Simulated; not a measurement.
**2H-GdCl2 monolayer in a perpendicular field**

Aim: how the 2H-GdCl2 monolayer screens a field along its normal, and what the field does to its bands. A positive field points along +c.

Main program and level: unnamed code; plane-wave DFT, PBE-D3(BJ), built-in PAW.

This is a report of a sequence of runs, with most program output left out.

## Step 1: Set-up

The cell holds 3 atoms: 2 Cl and 1 Gd. Cell: a = 3.818 Å, b = 3.818 Å, c = 38.574 Å, α = 90.0°, β = 90.0°, γ = 120.0°. Vacuum lies along c.

## Step 2: Relaxing the slab

The starting cell is a guess, so the in-plane lattice and the atoms are relaxed first, with the slab cut off from its images along the normal.

input.yaml reads:

```yaml
crystal:
  lattice:
    - [3.818496, 0.0, 0.0]
    - [-1.909248, 3.3069145402, 0.0]
    - [0.0, 0.0, 38.574281441]
  atoms:
    - { symbol: Cl, position: [0.3333333333, 0.6666666667, 0.4510777479] }
    - { symbol: Gd, position: [0.0, 0.0, 0.5], spin: 7.0 }
    - { symbol: Cl, position: [0.3333333333, 0.6666666667, 0.5489222521] }
  periodic: [true, true, false]
magnetization:
  spin_polarized: true
kpoints:
  mp_grid: { grid: [12, 12, 1] }
hamiltonian:
  xc: pbe
  dispersion: d3bj
scf:
  occupations: { method: fermi_dirac, width: 0.05 }
  convergence: { dr2_threshold: 1.0e-09 }
relax:
  f_tol: 0.004
  max_steps: 90
  cell: {}
output:
  write_potential: true
  write_density: true
  volumetric_format: npy
```

Run with:

```console
$ dft run input.yaml --threads 2 --pin off --max-ram 3072MiB --backend cpu --events-out ev --progress --plain --runs-dir out
```

Run time: 4.8 min. Hardware: 2 threads of Arm Neoverse N1, shared host; peak memory 0.87 GiB.

The steps of the relaxation:

```tsv
step	energy less that of the first step (eV)	largest force component (eV/Å)	volume (Å³)
1	0.0000	0.9265	487.09
2	-0.1716	0.1594	484.42
3	-0.1782	0.0279	479.93
4	-0.1795	0.0133	476.41
5	-0.1797	0.0002	474.23
6*	-0.1795	0.0003	474.23
```

Relaxation steps marked * repeat the geometry before them on a plane-wave basis chosen anew for their cell, so energy and pressure can jump there.

Forces are held to the 12 operations that the run works with; a distortion that breaks them can't arise in this run.

```tsv
cell as run	before	after	change
a (Å)	3.818	3.768	-1.3 %
b (Å)	3.818	3.768	-1.3 %
```

The atoms that moved most (Å, along periodic axes as changes of fractional coordinates times the final cell, across vacuum about the mean position):

```tsv
atom	dx	dy	dz	length
Cl3	0.000	0.000	-0.156	0.156
Cl1	0.000	0.000	0.156	0.156
```

Final coordinates:

```xyz
3
Lattice="3.7677 0.0000 0.0000 -1.8839 3.2630 0.0000 0.0000 0.0000 38.5743" Properties=species:S:1:pos:R:3
Cl    0.0000    2.1753   17.5564
Gd    0.0000    0.0000   19.2871
Cl    0.0000    2.1753   21.0179
```

This step gave:

- energy at zero smearing: -11497.9387 eV
- total moment: 7.778 μB
- site moments: 0.01052, 7.116, 0.01052 μB

Site moment by atom:

```tsv
atom	site moment (μB)
Cl1	0.01
Gd2	7.12
Cl3	0.01
```

The lattice constant a goes from 3.818 to 3.768 Å.

## Step 3: Atoms held, field 0

A sawtooth potential applies the field, turning back in the middle of the vacuum. With the dipole correction the typed value is the field outside the slab. The induced dipole is small, so the SCF threshold is tight.

The cell differs from the one that the last finished run ended in (c 38.574 → 21.462 Å).

input.yaml reads:

```yaml
crystal:
  lattice:
    - [3.7677348871, 0.0, 0.0]
    - [-1.8838674435, 3.2629541269, 0.0]
    - [0.0, 0.0, 21.4615120563]
  atoms:
    - { symbol: Cl, position: [0.3333333333, 0.6666666667, 0.4193553547], spin: 0.01 }
    - { symbol: Gd, position: [0.0, 0.0, 0.5], spin: 7.12 }
    - { symbol: Cl, position: [0.3333333333, 0.6666666667, 0.5806446453], spin: 0.01 }
magnetization:
  spin_polarized: true
kpoints:
  mp_grid: { grid: [12, 12, 1] }
  band_path:
    path: [[0, 0, 0], [0.5, 0, 0], [0.33333333, 0.33333333, 0], [0, 0, 0]]
    npoints: 16
hamiltonian:
  xc: pbe
  dispersion: d3bj
scf:
  occupations: { method: fermi_dirac, width: 0.02585 }
  convergence: { dr2_threshold: 1.0e-10 }
efield:
  axis: 3
  dipole_correction: true
  ramp_position: 0.97
  ramp_width: 0.06
  amplitude: 0
output:
  dos: { projected: true, e_range: [-6, 5] }
  write_potential: true
  write_density: true
  volumetric_format: npy
  elf: true
```

Run time: 56 s. Hardware: 2 threads; peak memory 0.62 GiB.

This step gave:

- energy at zero smearing: -11497.9375 eV
- total moment: 7.809 μB
- site moments: 0.01119, 7.139, 0.01119 μB
- work function, upper face: 4.317 eV
- dipole along the normal: -2.49e-7 e·Å

Running mean over a fixed 2.5 Å (it still follows the layers) of the planar mean; the ramp of the sawtooth is left out. The electron's electrostatic potential energy less the Fermi level by z:

z (Å), electron's electrostatic potential energy less the Fermi level (eV) and a bar from the least value:
```
      3.0       4.32 ##############################
      3.5       4.32 ##############################
      4.0       4.32 ##############################
      4.5       4.32 ##############################
      5.0       4.32 ##############################
      5.5       4.32 ##############################
      6.0       4.31 ##############################
      6.5       4.25 ##############################
      7.0       3.96 #############################
      7.5       2.66 ##########################
      8.0       0.58 #####################
      8.5      -1.25 ################
      9.0      -3.34 ###########
      9.5      -6.14 ####
     10.0      -7.92 
     10.5      -7.85 
     11.0      -7.88 
     11.5      -7.86 
     12.0      -5.93 #####
     12.5      -3.13 ############
     13.0      -1.12 #################
     13.5       0.74 #####################
     14.0       2.80 ##########################
     14.5       3.99 #############################
     15.0       4.26 ##############################
     15.5       4.31 ##############################
     16.0       4.32 ##############################
     16.5       4.32 ##############################
     17.0       4.32 ##############################
     17.5       4.32 ##############################
     18.0       4.32 ##############################
```

The density of states has structure finer than the step of the table below, so its rows give means over 0.2 eV, whole bins alone (the curve runs from -6 to 1.99 eV). Peaks (eV: height): total -5.28: 31.8, -5.09: 39.6, -4.95: 37.5, -4.46: 18.3, 0.12: 63.1, 0.18: 38.8, 0.26: 47.1; up -5.94: 5.99, -5.48: 8.13, -5.28: 24.7, -5.20: 14.0, -5.09: 38.5, -4.95: 35.3, -4.29: 10.9; down -4.90: 13.7, -4.46: 13.3, 0.12: 62.7, 0.18: 38.6, 0.26: 47.1.

The density of states by energy, zero at the Fermi level; means over each step; values in states/eV a cell:

```tsv
energy (eV)	total	up	down
-5.8	5.13	2.13	3.00
-5.6	7.94	5.41	2.53
-5.4	9.43	6.13	3.30
-5.2	14.5	12.0	2.49
-5.0	19.9	17.8	2.12
-4.8	8.21	4.00	4.21
-4.6	5.81	2.82	3.00
-4.4	11.5	5.45	6.01
-4.2	6.33	4.96	1.37
-4.0	0.336	0.336	0
-3.8	0	0	0
-3.6	0	0	0
-3.4	0	0	0
-3.2	0	0	0
-3.0	0	0	0
-2.8	0	0	0
-2.6	0	0	0
-2.4	0	0	0
-2.2	0	0	0
-2.0	0	0	0
-1.8	0	0	0
-1.6	0	0	0
-1.4	0	0	0
-1.2	0	0	0
-1.0	0	0	0
-0.8	0	0	0
-0.6	0.481	0.481	0
-0.4	2.38	2.38	0
-0.2	1.27	1.27	0
0.0	6.83	0.724	6.10
0.2	36.0	0.154	35.8
0.4	1.75	0	1.75
0.6	0	0	0
0.8	0	0	0
1.0	0.584	0	0.584
1.2	1.44	0	1.44
1.4	1.67	0	1.67
1.6	1.12	0.162	0.961
1.8	1.29	1.01	0.275
```

Projected DOS per atom over height of the atomic layer and energy from the Fermi level. Layers: Cl Gd Cl from below.

Ten even steps from '_' (0.0 states/eV) to '@' (13.4 states/eV), each cell a mean:
```
______
__..__
______
______
__**__
__##__
__..__
______
______
______
______
______
______
______
______
______
______
--..--
......
..@@..
::::::
..__..
```
Columns: height of the atomic layer (Å) from 9 to 12.5; rows upwards: energy from the Fermi level (eV) from -5.96 to 1.96.

Projected DOS per atom, spin up over height of the atomic layer and energy from the Fermi level. Layers: Cl Gd Cl from below.

Ten even steps from '_' (0.0 states/eV) to '@' (13.2 states/eV), each cell a mean:
```
______
______
______
______
______
______
__..__
______
______
______
______
______
______
______
______
______
______
......
__..__
__@@__
..::..
______
```
Columns: height of the atomic layer (Å) from 9 to 12.5; rows upwards: energy from the Fermi level (eV) from -5.96 to 1.96.

Projected DOS per atom, spin down over height of the atomic layer and energy from the Fermi level. Layers: Cl Gd Cl from below.

Values in states/eV, 22 rows by 3 columns, each cell a mean:
```
0.0 0.2 0.0
0.1 1.3 0.1
0.0 0.9 0.0
0.0 0.0 0.0
0.0 9.1 0.0
0.0 9.9 0.0
0.0 0.0 0.0
0.0 0.0 0.0
0.0 0.0 0.0
0.0 0.0 0.0
0.0 0.0 0.0
0.0 0.0 0.0
0.0 0.0 0.0
0.0 0.0 0.0
0.0 0.0 0.0
0.0 0.0 0.0
0.0 0.0 0.0
2.2 0.2 2.2
1.7 0.3 1.7
0.9 0.2 0.9
1.3 0.4 1.3
1.1 0.5 1.1
```
Columns: height of the atomic layer (Å) from 9 to 12.5; rows upwards: energy from the Fermi level (eV) from -5.96 to 1.96.

Deep bands are left out, so band numbers here count from the lowest band kept and differ from the log's. Electronic bands along the path, in eV, zero at the Fermi level; # counts the bands kept:

```tsv
point	up #14	up #15	up #16	up #17	down #7	down #8	down #9	down #10
Γ	0.20	1.60	1.67	1.67	-0.02	0.17	0.17	0.24
halfway	-0.33	2.17	2.47	2.47	0.07	0.14	0.16	0.16
M	-0.54	2.77	3.38	3.84	0.08	0.13	0.15	0.20
halfway	-0.27	2.87	3.18	3.70	0.09	0.12	0.13	0.19
K	0.10	2.41	3.32	3.57	0.09	0.11	0.11	0.15
halfway	-0.34	1.99	2.70	3.03	0.09	0.11	0.14	0.18
Γ	0.20	1.60	1.67	1.67	-0.02	0.17	0.17	0.24
```

Spin density in the ca plane at fractional y = 0.667, with atoms of Cl within 0.2 Å of it.

Ten even steps from '0' (-0.01 e/Å³) to '9' (0.10 e/Å³), each cell a mean:
```
11111111111111111111112588521111111111111111
11111111111111111111113699631111111111111111
11111111111111111111112588521111111111111111
11111111111111111111112355321111111111111111
11111111111111111111111222211111111111111111
11111111111111111111000111100011111111111111
11111111111111111121100011100112111111111111
11111111111111111111000111100011111111111111
11111111111111111111111233211111111111111111
11111111111111111111112355421111111111111111
```
Columns run along c (16.0 Å, from fractional 0.09 to 0.83 of the cell), rows up along a (3.8 Å). Atoms in or near the plane, at fractional coordinates: Cl at (0.42, 0.33), Cl at (0.58, 0.33).

Valence density in the ca plane at fractional y = 0.667, with atoms of Cl within 0.2 Å of it. It is the smooth field of the valence electrons, not physical close to the nuclei.

Ten even steps from '0' (0.0 e/Å³) to '9' (1.6 e/Å³), each cell a mean:
```
00000000000000000000000122100000000000000000
00000000000000000000000122100000000000000000
00000000000000000000000112100000000000000000
00000000000000000012221111112221000000000000
00000000000000000147762100125774100000000000
00000000000000000279895100159898200000000000
00000000000000000396396200159369300000000000
00000000000000000279994100149997200000000000
00000000000000000135652100124663100000000000
00000000000000000001111111111111000000000000
```
Columns run along c (16.0 Å, from fractional 0.09 to 0.83 of the cell), rows up along a (3.8 Å). Atoms in or near the plane, at fractional coordinates: Cl at (0.42, 0.33), Cl at (0.58, 0.33).

Electrostatic potential energy in the ca plane at fractional y = 0.667, with atoms of Cl within 0.2 Å of it. With pseudopotentials it is smooth inside the atoms' cores, unlike the true potential.

Ten even steps from '0' (-44 eV) to '9' (4 eV), each cell a mean:
```
99999999999999999999998766789999999999999999
99999999999999999999998766789999999999999999
99999999999999999999998777789999999999999999
99999999999999999998888888888889999999999999
99999999999999999974358888886347999999999999
99999999999999999830016899861003899999999999
99999999999999999820005899850002799999999999
99999999999999999840017899872004899999999999
99999999999999999985568888886558999999999999
99999999999999999999888888888899999999999999
```
Columns run along c (16.0 Å, from fractional 0.09 to 0.83 of the cell; values clipped at the 3rd and 97th percentile), rows up along a (3.8 Å). Atoms in or near the plane, at fractional coordinates: Cl at (0.42, 0.33), Cl at (0.58, 0.33).

The work function of the upper face is 4.32 eV.

## Step 4: Atoms held, field 0.1 V/Å

input.yaml, as its differences from that of step 3:

```diff
@@ -27,5 +27,4 @@
   ramp_width: 0.06
-  amplitude: 0
+  amplitude: 0.1
 output:
-  dos: { projected: true, e_range: [-6, 5] }
   write_potential: true
@@ -33,2 +32 @@
   volumetric_format: npy
-  elf: true
```

Elapsed: 54 s, on 2 threads; peak memory 0.62 GiB; 1.8 min of CPU time.

The dipole is 0.0306 e·Å.

## Step 5: Atoms held, field -0.1 V/Å

input.yaml, as its differences from that of step 4:

```diff
@@ -27,3 +27,3 @@
   ramp_width: 0.06
-  amplitude: 0.1
+  amplitude: -0.1
 output:
```

Run time: 54 s. Hardware: 2 threads; peak memory 0.62 GiB; 1.7 min of CPU time.

The dipole is -0.0306 e·Å.

## Step 6: Response, atoms held

This step: plane-wave DFT, PBE-D3(BJ), built-in PAW; response to a field along the normal, atoms held.

The dipoles give the slope, and the difference of two potentials shows where the field is screened.

This step gave:

* equivalent conductor thickness p/(ε₀AE): 4.511 Å
* distance between the outer atoms: 3.462 Å

The dipole of the cell by applied field:

```tsv
applied field (V/Å)	dipole of the cell (e·Å)
-0.1000	-0.0306
0.0000	-2.5e-7
0.1000	0.0306
```

The total moment stays at 7.81 μB for applied field from -0.1 to 0.1 V/Å.

Local field over the applied field, running mean. From the potentials at -0.1 and 0.1 V/Å; running mean over 2.5 Å. Local field over applied field against z:

```tsv
z (Å)	local field over applied field
4.5	1.000
5.0	0.999
5.5	0.996
6.0	0.986
6.5	0.956
7.0	0.882
7.5	0.751
8.0	0.591
8.5	0.430
9.0	0.297
9.5	0.210
10.0	0.181
10.5	0.180
11.0	0.180
11.5	0.181
12.0	0.215
12.5	0.305
13.0	0.442
13.5	0.603
14.0	0.763
14.5	0.889
15.0	0.960
15.5	0.987
16.0	0.996
16.5	0.999
17.0	1.000
```

Electrons, planar mean, per unit field. The induced electron density by z:

```tsv
z (Å)	induced electron density (e/Å³ per V/Å)
4.02	3.4e-7
4.32	7.2e-7
4.77	2.2e-6
5.07	4.8e-6
5.51	1.6e-5
5.81	3.4e-5
6.26	1.0e-4
6.56	2.1e-4
6.86	4.3e-4
7.30	0.00113
7.60	0.00198
8.05	0.00343
8.35	0.00331
8.79	0.00152
9.09	6.7e-4
9.39	1.5e-4
9.84	-6.8e-4
10.13	-1.9e-4
10.58	6.5e-5
10.88	-6.5e-5
11.33	1.9e-4
11.62	6.8e-4
12.07	-1.5e-4
12.37	-6.7e-4
12.67	-0.00152
13.12	-0.00331
13.41	-0.00343
13.86	-0.00198
14.16	-0.00113
14.61	-4.3e-4
14.90	-2.1e-4
15.20	-1.0e-4
15.65	-3.4e-5
15.95	-1.6e-5
16.39	-4.8e-6
16.69	-2.2e-6
17.14	-7.2e-7
17.44	-3.4e-7
```

By hand: between -0.1 and 0.1 V/Å the dipole changes by 0.06130 e·Å, a slope of 0.3065 e·Å²/V. A perfect conductor of thickness t has p = ε₀AEt, so t = 180.95 × 0.3065 / 12.294 = 4.51 Å (e/ε₀ = 180.95 V·Å, A in Å²).

The induced dipole is that of a conductor 4.51 Å thick.

## Step 7: Summary of results

- gap without field: none
- work function, upper face: 4.32 eV
- equivalent conductor thickness, atoms held: 4.51 Å

What this shows: The induced dipole equals that of a perfect conductor 4.51 Å thick, while the outer atoms lie 3.46 Å apart. There is no gap over 0.03 eV, with or without the field. For an open d or f shell that can be the fault of a semilocal functional without a Hubbard term. The magnetic order is the one reached from the typed start; other orders were not compared. Spin-orbit coupling is left out, which matters for the bands of elements this heavy.

[Logs are printed without paths, hosts, clocks, repeated set-up lines and the standing remarks that a program may print on its own settings, such as how far it seeks lower states.]

[Hosts, paths, dates, database ids (printed as entryN), source tags and the programs' standing remarks are cut or masked in the printed files.]

[Maps of the electrostatic potential energy from the program leave out the sawtooth potential of an applied field or a dipole correction, so their vacuum need not be flat; planar profiles and work functions include it.]

[The density of states shown here was stored with 400 of the rows of the run's finer table, so its peaks can read low, often by over a quarter, or be missed, and its means over a window can be off by a tenth or more.]
